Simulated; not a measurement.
# Simulated STM of CH3 on Al(111), hcp site, part 2 of 3

Wanted: filled- and empty-state images of CH3 on Al(111), hcp site.

Plane-wave DFT, PBE-D3(BJ), built-in PAW (the session's first sound run).

So far, work function, upper face (eV): step 2 (relaxing the slab) 3.64.

### Step 3. Images and spectra

This step: plane-wave DFT, PBE-D3(BJ), built-in PAW; Tersoff-Hamann images.

In the Tersoff-Hamann model the current follows the density of the states between the Fermi level and the bias, at the tip's place. That density is a faint tail, so the mesh is dense, empty bands are added and converged tightly, and narrow windows give the spectrum.

Contents of input.yaml:

```yaml
crystal:
  lattice:
    - [8.5913473914, 0.0, 0.0]
    - [4.2956736957, 7.4403250937, 0.0]
    - [0.0, 0.0, 23.1265371804]
  atoms:
    - { symbol: Al, position: [0.1111111122, 0.1111111122, 0.367543136] }
    - { symbol: Al, position: [0.1111111122, 0.4444444422, 0.367543136] }
    - { symbol: Al, position: [0.1111111089, 0.7777777789, 0.367543136] }
    - { symbol: Al, position: [0.4444444422, 0.1111111122, 0.367543136] }
    - { symbol: Al, position: [0.4444444422, 0.4444444422, 0.367543136] }
    - { symbol: Al, position: [0.4444444422, 0.7777777822, 0.367543136] }
    - { symbol: Al, position: [0.7777777789, 0.1111111089, 0.367543136] }
    - { symbol: Al, position: [0.7777777822, 0.4444444422, 0.367543136] }
    - { symbol: Al, position: [0.7777777789, 0.7777777789, 0.367543136] }
    - { symbol: Al, position: [0.2222222222, 0.2222222222, 0.4688282558] }
    - { symbol: Al, position: [0.2231527943, 0.5554961245, 0.4657858597] }
    - { symbol: Al, position: [0.2231419845, 0.8880303442, 0.4657864474] }
    - { symbol: Al, position: [0.555494338, 0.2231419845, 0.4657864474] }
    - { symbol: Al, position: [0.5555555556, 0.5555555556, 0.4662955715] }
    - { symbol: Al, position: [0.5554961245, 0.8880177479, 0.4657858597] }
    - { symbol: Al, position: [0.8880177479, 0.2231527943, 0.4657858597] }
    - { symbol: Al, position: [0.8880303442, 0.555494338, 0.4657864474] }
    - { symbol: Al, position: [0.8888888889, 0.8888888889, 0.4664198628] }
    - { symbol: Al, position: [0.0009679219, 0.0010010559, 0.5635484675] }
    - { symbol: Al, position: [0.0026131814, 0.3320452959, 0.5663798804] }
    - { symbol: Al, position: [0.0010010559, 0.6646976888, 0.5635484675] }
    - { symbol: Al, position: [0.3320081894, 0.0026131814, 0.5663798804] }
    - { symbol: Al, position: [0.3320452959, 0.3320081894, 0.5663798804] }
    - { symbol: Al, position: [0.3332725644, 0.6666981834, 0.5649585357] }
    - { symbol: Al, position: [0.6646976888, 0.0009679219, 0.5635484675] }
    - { symbol: Al, position: [0.6666959188, 0.3332725644, 0.5649585357] }
    - { symbol: Al, position: [0.6666981834, 0.6666959188, 0.5649585357] }
    - { symbol: C, position: [0.2222222222, 0.2222222222, 0.6480961229] }
    - { symbol: H, position: [0.2910956748, 0.290249858, 0.6667097937] }
    - { symbol: H, position: [0.290249858, 0.0853211338, 0.6667097937] }
    - { symbol: H, position: [0.0853211338, 0.2910956748, 0.6667097937] }
kpoints:
  mp_grid: { grid: [12, 12, 1] }
hamiltonian:
  xc: pbe
  dispersion: d3bj
scf:
  occupations: { method: fermi_dirac, width: 0.05 }
  convergence: { dr2_threshold: 1.0e-09 }
  n_extra_bands: 55
efield:
  axis: 3
  dipole_correction: true
  ramp_position: 0.97
  ramp_width: 0.06
output:
  band_densities:
    - { e_range: [-0.3, 0] }
    - { e_range: [-1.0, 0] }
    - { e_range: [-2.0, 0] }
    - { e_range: [0, 0.3] }
    - { e_range: [0, 1.0] }
    - { e_range: [0, 2.0] }
    - { e_range: [-2.0, -1.8] }
    - { e_range: [-1.8, -1.6] }
    - { e_range: [-1.6, -1.4] }
    - { e_range: [-1.4, -1.2] }
    - { e_range: [-1.2, -1.0] }
    - { e_range: [-1.0, -0.8] }
    - { e_range: [-0.8, -0.6] }
    - { e_range: [-0.6, -0.4] }
    - { e_range: [-0.4, -0.2] }
    - { e_range: [-0.2, 0.0] }
    - { e_range: [0.0, 0.2] }
    - { e_range: [0.2, 0.4] }
    - { e_range: [0.4, 0.6] }
    - { e_range: [0.6, 0.8] }
    - { e_range: [0.8, 1.0] }
    - { e_range: [1.0, 1.2] }
    - { e_range: [1.2, 1.4] }
    - { e_range: [1.4, 1.6] }
    - { e_range: [1.6, 1.8] }
    - { e_range: [1.8, 2.0] }
  band_residual_tolerance: 0.0001
  dos: { projected: true, e_range: [-5, 4] }
  write_potential: true
  write_density: true
  volumetric_format: npy
basis:
  ecutwfc: "600 eV"
```

Command:

```bash
$ dft run input.yaml --threads 4 --pin off --max-ram 6144MiB --backend cpu --events-out ev --progress --plain --runs-dir out
```

Numbers of over 12 decimals in the logs are rounded to 6 here.

The log of the run:

```text
[...]
Crystal: 31 atoms, lattice volume = 1478.304 Å³
Basis set: ecut = 600 eV, 49377 PW (Γ)
Bands: 99, of which v1, the nominal top of the filled ones, is band 44 counted from 1 (43 counted from 0)
Symmetry: 3 space group operations
[...]
k-points: 26 of 144 (time reversal used)
[...]
SCF iter   1: F=—  HF=-14810.871982 eV  |F-HF|=—  |Δ(HF+E_count)|=         —  Δρ=1.71e-3  dr2=2.57e-1  ethr=1.77e-3  p=0.052 e·Å  D=6.30e-3 V/Å  ΔV_dip=-0.15 eV  dr2_dipole=2.80e-3  V_vac-E_F(+/−)=3.88/4.02 eV  ⟨swp⟩=7.1  Hψ=13602  notcnv=0  defer=790
[...]
SCF iter   8: F=-14810.843849 eV  HF=-14810.843849 eV  |F-HF|=7.46e-10  |Δ(HF+E_count)|=   9.51e-9  Δρ=1.51e-7  dr2=7.22e-10  ethr=1.14e-12  p=0.107 e·Å  D=1.30e-2 V/Å  ΔV_dip=-0.30 eV  dr2_dipole=4.13e-11  V_vac-E_F(+/−)=3.66/3.96 eV  ⟨swp⟩=36.7  Hψ=26862  notcnv=0
SCF 1 converged in 8 iterations: F = -14810.843849 eV  dr2 = 7.22e-10
[...]
WARN: The input density's exchange-correlation potential varies sharply where the density is thin. Do not read a vacuum level from v_tot or v_xc, or from such a field of the output density. On a cell that repeats whose density bears no net charge and no dipole along the vacuum's axis use v_es (v_loc + v_h of the components); under efield.dipole_correction with no amplitude use v_es + v_field, which holds any external [...]
SCF converged after 8 iterations
the last check of whether an eigenvalue changes by more than its tolerance under the output density was not made (no_room)
Free energy (F): -14810.843849 eV
[...]
Internal energy: -14810.742714 eV  (E = F + TS)
E sigma→0 (E₀):  -14810.793282 eV
Entropy (-TS):   -0.101135 eV (-3.262 meV/atom)
Fermi energy:    -0.109065 eV
Dipole field:    D = 0.013034 V/Å  (p = 0.106483 e·Å, saw-weighted, corrected)
Work function:   Φ+ = 3.6579 eV   Φ− = 3.9594 eV
[...]
--- Band table (eV; the first three rows and the last of 26) ---
  k-point 0: bands = [... 40 lower, -0.7886, -0.7089, -0.7089, -0.4422, -0.3071, -0.3071, -0.2915, -0.1904, ... 51 higher]
  k-point 1: bands = [... 40 lower, -0.8349, -0.6100, -0.6019, -0.5070, -0.2593, -0.2090, 0.0359, 0.0685, ... 51 higher]
  k-point 2: bands = [... 40 lower, -0.9542, -0.5666, -0.2867, -0.1813, -0.1565, -0.0520, 0.1042, 0.4192, ... 51 higher]
  k-point 25: bands = [... 40 lower, -0.1435, -0.0881, -0.0836, -0.0269, -0.0139, 0.3696, 0.4435, 0.4454, ... 51 higher]
--- Band densities, each state counted as filled ---
  window                                       electrons  max residual (eV)  cut levels
  e_range: [-0.3, 0]                            3.430556             6.2e-6           0
  e_range: [-1, 0]                             11.402778             6.2e-6           0
  e_range: [-2, 0]                             22.708333             6.2e-6           0
  e_range: [0, 0.3]                             3.736111             4.6e-5           0
  e_range: [0, 1]                              12.791667             4.9e-5           0
  e_range: [0, 2]                              28.000000             4.9e-5           0
  e_range: [-2, -1.8]                           1.958333             2.1e-6           0
  e_range: [-1.8, -1.6]                         2.347222             2.2e-6           0
  e_range: [-1.6, -1.4]                         2.305556             2.3e-6           0
  e_range: [-1.4, -1.2]                         1.375000             2.5e-6           0
  e_range: [-1.2, -1]                           3.319444             2.7e-6           0
  e_range: [-1, -0.8]                           2.305556             3.3e-6           0
  e_range: [-0.8, -0.6]                         1.944444             3.5e-6           0
  e_range: [-0.6, -0.4]                         2.791667             3.4e-6           0
  e_range: [-0.4, -0.2]                         2.097222             3.5e-6           0
  e_range: [-0.2, 0]                            2.263889             6.2e-6           0
  e_range: [0, 0.2]                             2.361111             3.6e-5           0
  e_range: [0.2, 0.4]                           2.555556             4.9e-5           0
  e_range: [0.4, 0.6]                           2.444444             3.9e-5           0
  e_range: [0.6, 0.8]                           2.819444             3.5e-5           0
  e_range: [0.8, 1]                             2.611111             2.6e-5           0
  e_range: [1, 1.2]                             2.666667             2.7e-5           0
  e_range: [1.2, 1.4]                           3.722222             2.5e-5           0
  e_range: [1.4, 1.6]                           2.402778             2.6e-5           0
  e_range: [1.6, 1.8]                           3.472222             2.7e-5           0
  e_range: [1.8, 2]                             2.944444             2.3e-5           0
```

The job ended after 4.4 min (4 threads of Arm Neoverse V2, shared host; peak memory 5.2 GiB).

This step gave:

| Quantity | Value |
| --- | --- |
| energy at zero smearing | -14810.7933 eV |
| work function, upper face | 3.658 eV |
| work function, lower face | 3.959 eV |
| dipole along the normal | 0.1065 e·Å |
| decay constant at -0.3 V | 1.104 Å⁻¹ |
| decay constant at -1 V | 1.128 Å⁻¹ |
| decay constant at -2 V | 1.163 Å⁻¹ |
| decay constant at +0.3 V | 1.082 Å⁻¹ |
| decay constant at +1 V | 0.9130 Å⁻¹ |
| decay constant at +2 V | 0.8380 Å⁻¹ |
| step between the vacuum levels | -0.3014 eV |

Tip height over the top atom over a1 and a2. Constant current at the density 1.984e-05 e/Å^3, sample bias +1 V.

Values in Å, 12 rows by 16 columns, each cell a mean:
```
2.87 2.89 2.92 2.96 3.02 3.05 3.05 3.03 2.98 2.93 2.90 2.88 2.86 2.86 2.86 2.86
2.86 2.87 2.89 2.91 2.94 2.96 2.98 2.97 2.95 2.93 2.90 2.88 2.87 2.86 2.85 2.86
2.86 2.87 2.88 2.90 2.92 2.93 2.94 2.95 2.94 2.93 2.92 2.90 2.88 2.87 2.86 2.86
2.88 2.88 2.89 2.90 2.91 2.92 2.93 2.94 2.94 2.93 2.93 2.92 2.90 2.89 2.88 2.88
2.91 2.91 2.91 2.92 2.92 2.93 2.93 2.93 2.94 2.94 2.93 2.93 2.92 2.92 2.91 2.91
2.99 2.99 2.99 2.98 2.96 2.95 2.94 2.94 2.94 2.94 2.94 2.94 2.94 2.95 2.96 2.97
3.09 3.11 3.12 3.10 3.06 3.01 2.97 2.95 2.94 2.94 2.93 2.94 2.94 2.96 3.00 3.04
3.15 3.21 3.25 3.25 3.20 3.13 3.04 2.98 2.95 2.93 2.93 2.93 2.94 2.95 3.00 3.06
3.14 3.23 3.31 3.33 3.30 3.24 3.13 3.04 2.96 2.93 2.92 2.92 2.92 2.93 2.97 3.03
3.06 3.16 3.27 3.32 3.33 3.29 3.19 3.09 2.99 2.93 2.91 2.90 2.90 2.90 2.92 2.96
2.96 3.03 3.14 3.22 3.27 3.26 3.20 3.11 3.00 2.94 2.90 2.88 2.88 2.88 2.89 2.91
2.90 2.93 3.01 3.08 3.15 3.17 3.14 3.08 3.00 2.94 2.89 2.88 2.87 2.86 2.87 2.87
```
Columns: a1 from 0 to 0.958; rows upwards: a2 from 0 to 0.958.

Tip height over the top atom over a1 and a2. Constant current at the density 3.102e-06 e/Å^3, sample bias -0.3 V.

Ten even steps from '_' (1.80 Å) to '@' (3.77 Å):
```
..::--==++****########****++==--::..____________
__....::--==++**********++==--::....____________
______..::--====++++++++====--::..______________
________....::----======----::....______________
____________..::::--------::::..________________
______________....::::::::::....________________
....____________................____________....
::::......______..................______......::
------::::................................::::--
========----::::......................::::----==
++****++++====--::::................::::--====++
**######****++==----::..............::----==++**
############****++==--::............::--==++****
##%%%%%%%%%%####**++==--::..........::--==++**##
%%%%@@@@@@@@%%%%##**++==--::........::--==++**##
%%%%@@@@@@@@@@%%%%##**++--::..........::--++**##
%%%%@@@@@@@@@@@@%%%%##**==--::..____..::--==**##
##%%@@@@@@@@@@@@@@%%##**++==::..______..::==++**
##%%@@@@@@@@@@@@@@@@%%##**==--..________..--==**
**##%%@@@@@@@@@@@@@@%%##**++--::..______..::--++
++####%%@@@@@@@@@@@@%%####++==::..________..::==
==**####%%@@@@@@@@@@%%####**==--..__________..--
--==**####%%%%%%%%%%%%####**==--::..________..::
::--==++**####%%%%%%####**++==--::..__________..
```
Columns: a1 from 0 to 0.958; rows upwards: a2 from 0 to 0.958.

Tip height over the top atom over a1 and a2. Constant current at the density 6.907e-08 e/Å^3, sample bias -1 V.

Ten even steps from '0' (3.86 Å) to '9' (5.59 Å):
```
345667778877766543100001
134456677777665443100000
112345566666655432110000
011234455555554432110000
111122344444444322111100
111112223333333222111111
332222222222222222222233
444332222222222222223344
555444322211111122234445
666655443221111122344556
777766554322111122345566
777777665432211122345667
888888776543221122345677
888888877654322122345677
889999888765432222345678
899999998876543222345678
899999999877654222245677
889999999887654322234567
889999999988765422224567
788999999988765432123456
778899999988776432112346
677889999988776542111245
567788899888776543111134
456778888888776543110113
```
Columns: a1 from 0 to 0.958; rows upwards: a2 from 0 to 0.958.

Tip height over the top atom over a1 and a2. Constant current at the density 1.024e-05 e/Å^3, sample bias -2 V.

Values in Å, 12 rows by 16 columns, each cell a mean:
```
2.31 2.45 2.69 2.88 3.07 3.15 3.17 3.11 2.94 2.76 2.51 2.35 2.22 2.15 2.14 2.19
2.18 2.24 2.35 2.47 2.64 2.75 2.81 2.80 2.71 2.58 2.41 2.30 2.21 2.16 2.14 2.14
2.20 2.20 2.22 2.26 2.33 2.40 2.46 2.48 2.45 2.40 2.32 2.26 2.21 2.20 2.20 2.21
2.38 2.36 2.31 2.28 2.26 2.27 2.28 2.29 2.29 2.28 2.27 2.26 2.26 2.29 2.34 2.37
2.69 2.68 2.61 2.53 2.41 2.33 2.27 2.24 2.22 2.22 2.25 2.28 2.35 2.43 2.56 2.64
3.05 3.07 3.04 2.95 2.78 2.61 2.42 2.31 2.23 2.21 2.24 2.29 2.43 2.58 2.80 2.94
3.30 3.37 3.38 3.33 3.20 3.03 2.75 2.53 2.33 2.26 2.25 2.29 2.45 2.66 2.95 3.14
3.41 3.52 3.58 3.57 3.49 3.36 3.12 2.86 2.54 2.36 2.27 2.28 2.41 2.62 2.96 3.20
3.39 3.54 3.65 3.68 3.65 3.56 3.37 3.15 2.80 2.52 2.31 2.26 2.32 2.49 2.83 3.11
3.23 3.43 3.60 3.67 3.69 3.64 3.49 3.31 3.00 2.71 2.40 2.27 2.25 2.34 2.60 2.89
2.94 3.19 3.42 3.54 3.61 3.60 3.50 3.36 3.10 2.83 2.50 2.31 2.21 2.23 2.38 2.60
2.58 2.82 3.10 3.28 3.41 3.44 3.40 3.29 3.08 2.85 2.55 2.36 2.21 2.17 2.22 2.34
```
Columns: a1 from 0 to 0.958; rows upwards: a2 from 0 to 0.958.

Density over a1 and a2. Constant height 5 Å over the top atom, sample bias -1 V.

Ten even steps from '0' (0.07 × 1e-7 e/Å³) to '9' (2.88 × 1e-7 e/Å³):
```
001123344443221100000000
000112223332221100000000
000001112222111000000000
000000111111111000000000
000000000111100000000000
000000000000000000000000
000000000000000000000000
000000000000000000000000
111100000000000000000011
111111100000000000001111
222222110000000000001122
333332211100000000011123
444444322110000000011223
456665443211000000011234
567777654321100000011234
567888765432100000001234
567899876542110000001124
467899987643211000001123
457899998754321000000122
346789998764321000000012
234678888764321100000011
123467777764321100000001
112345666654321100000000
011234455544321100000000
```
Columns: a1 from 0 to 0.958; rows upwards: a2 from 0 to 0.958.

The local density of states 4 A over the top atom by energy, zero at the Fermi level; values in e/(Å³ eV):

```
energy (eV)  mean over the cell  over C (atom 28)  over H (atom 29)  over Al (atom 19)
      -1.90              1.8e-7            8.0e-7            5.9e-7             8.4e-8
      -1.70              3.0e-7            1.4e-6            1.0e-6             1.3e-7
      -1.50              3.3e-7            1.5e-6            1.1e-6             1.5e-7
      -1.30              1.1e-7            4.3e-7            3.3e-7             7.1e-8
      -1.10              7.7e-7            3.8e-6            2.9e-6             3.0e-7
      -0.90              3.4e-7            1.5e-6            1.1e-6             1.5e-7
      -0.70              5.2e-7            2.5e-6            1.9e-6             1.8e-7
      -0.50              4.1e-7            1.8e-6            1.4e-6             1.7e-7
      -0.30              9.8e-7            5.1e-6            3.8e-6             3.3e-7
      -0.10              1.0e-6            5.4e-6            4.0e-6             3.4e-7
       0.10              6.5e-7            3.1e-6            2.3e-6             2.4e-7
       0.30              1.0e-6            5.1e-6            3.7e-6             3.8e-7
       0.50              1.7e-6            3.0e-6            2.4e-6             1.5e-6
       0.70              5.4e-6            5.3e-6            5.2e-6             5.3e-6
       0.90              7.0e-6            9.0e-6            8.6e-6             6.3e-6
       1.10              7.4e-6            9.8e-6            9.3e-6             6.4e-6
       1.30              1.7e-5            3.0e-5            2.6e-5             1.4e-5
       1.50              1.2e-5            2.0e-5            1.8e-5             1.1e-5
       1.70              1.3e-5            2.1e-5            1.9e-5             1.2e-5
       1.90              1.6e-5            4.1e-5            3.6e-5             1.1e-5
```

States from -2 to 0 eV. Planar mean of the window's density against height over the top atom:

```
height over the top atom (Å)  planar mean of the window's density (e/Å³)
                        1.50                                      3.1e-4
                        1.75                                      1.8e-4
                        2.00                                      1.0e-4
                        2.25                                      5.8e-5
                        2.50                                      3.2e-5
                        2.75                                      1.8e-5
                        3.00                                      1.0e-5
                        3.25                                      5.7e-6
                        3.50                                      3.2e-6
                        3.75                                      1.8e-6
                        4.00                                      1.0e-6
                        4.25                                      5.6e-7
                        4.50                                      3.1e-7
                        4.75                                      1.8e-7
                        5.00                                      9.8e-8
                        5.25                                      5.5e-8
                        5.50                                      3.1e-8
                        5.75                                      1.7e-8
                        6.00                                      9.5e-9
                        6.25                                      5.2e-9
                        6.50                                      2.8e-9
```

Projected DOS per atom over height of the atomic layer and energy from the Fermi level. Layers: Al9 Al9 Al9 H3C from below.

Ten even steps from '_' (0.039 states/eV) to '@' (0.595 states/eV), each cell a mean:
```
%%%%##..
%%##%%..
%%##%%__
##**##__
**++**__
@@@@@@__
%%##%%__
%%##%%__
******__
##****__
**++**__
##++##__
##**##__
**++++__
##++**__
**==**__
##****__
++++++..
++++==__
++==++__
++++++__
======__
```
Columns: height of the atomic layer (Å) from 8.5 to 15.3; rows upwards: energy from the Fermi level (eV) from -4.97 to 3.92.

Band density in the ca plane at fractional y = 0.085, with atoms of Al and H within 0.2 Å of it.

Ten steps, logarithmic in the rise over the least value, from '0' (0.00 × 1e-2 Å⁻³) to '9' (1.29 × 1e-2 Å⁻³), each cell a mean:
```
34578999888888889988899764311000000000000000
34678999888888889988998764210000000000000000
34679999888888888889998754210000000000000000
35689987788888877889988653210000000000000000
35689976788888877789987653210000000000000000
35689987788888877889988653210000000000000000
34689998888888888889998754210000000000000000
34678999888888888988998764210000000000000000
34578999888888889988899764311000000000000000
34678999888878888888999864321000000000000000
34689998898877888889999764321100000000000000
35689977898888877789998754321110000000000000
35689976788888877789998643332210000000000000
34689988888888887899997643343321000000000000
34678999888888888899987644565321000000000000
24568899887888888998877666876431100000000000
24568899887888888998877767876431100000000000
24578999888888888899987655665421000000000000
34679988888888887899987643444321000000000000
35689976788888877789998643332211000000000000
35689976798888877789998754322110000000000000
34689988898877888889999764321100000000000000
34678999888877888888999864321000000000000000
```
Columns run along c (16.0 Å, from fractional 0.26 to 0.95 of the cell), rows up along a (8.6 Å). Atoms in or near the plane, at fractional coordinates: Al at (0.37, 0.11), Al at (0.37, 0.44), Al at (0.37, 0.78), H at (0.67, 0.29).

Band density in the ca plane at fractional y = 0.085, with atoms of Al and H within 0.2 Å of it.

Ten steps, logarithmic in the rise over the least value, from '0' (0.00 × 1e-2 Å⁻³) to '9' (4.04 × 1e-2 Å⁻³), each cell a mean:
```
24578898888888999988899764310000000000000000
24578999888888899988998764210000000000000000
24678998888888888889998754210000000000000000
34689987899888888889988653210000000000000000
34689976799988877888987653210000000000000000
34689987899888888889988653210000000000000000
24679998888888888889998754210000000000000000
24578999888888899988998764210000000000000000
24578898888888999988899764310000000000000000
34678999888888899989999764311000000000000000
34689998898888888889998764311000000000000000
35689977899888887889998754221100000000000000
35689976799888877789998643222110000000000000
34689988888888887899997643333210000000000000
24678999888888888899987644554321000000000000
24578999888888888998877657875321000000000000
24578999888888888998877657875421000000000000
24678999888888888899987645664321000000000000
34689988888888887899997643343211000000000000
35689976799888877789998643222110000000000000
35689977899888887789998754221100000000000000
34689998898888888889998764311000000000000000
34678999888888899889999764311000000000000000
```
Columns run along c (16.0 Å, from fractional 0.26 to 0.95 of the cell), rows up along a (8.6 Å). Atoms in or near the plane, at fractional coordinates: Al at (0.37, 0.11), Al at (0.37, 0.44), Al at (0.37, 0.78), H at (0.67, 0.29).

(Continued in part 3 of 3.)

[Logs are printed without paths, hosts, clocks, repeated set-up lines and the standing remarks that a program may print on its own settings, such as how far it seeks lower states.]

[Hosts, paths, dates, database ids (printed as entryN), source tags and the programs' standing remarks are cut or masked in the printed files.]
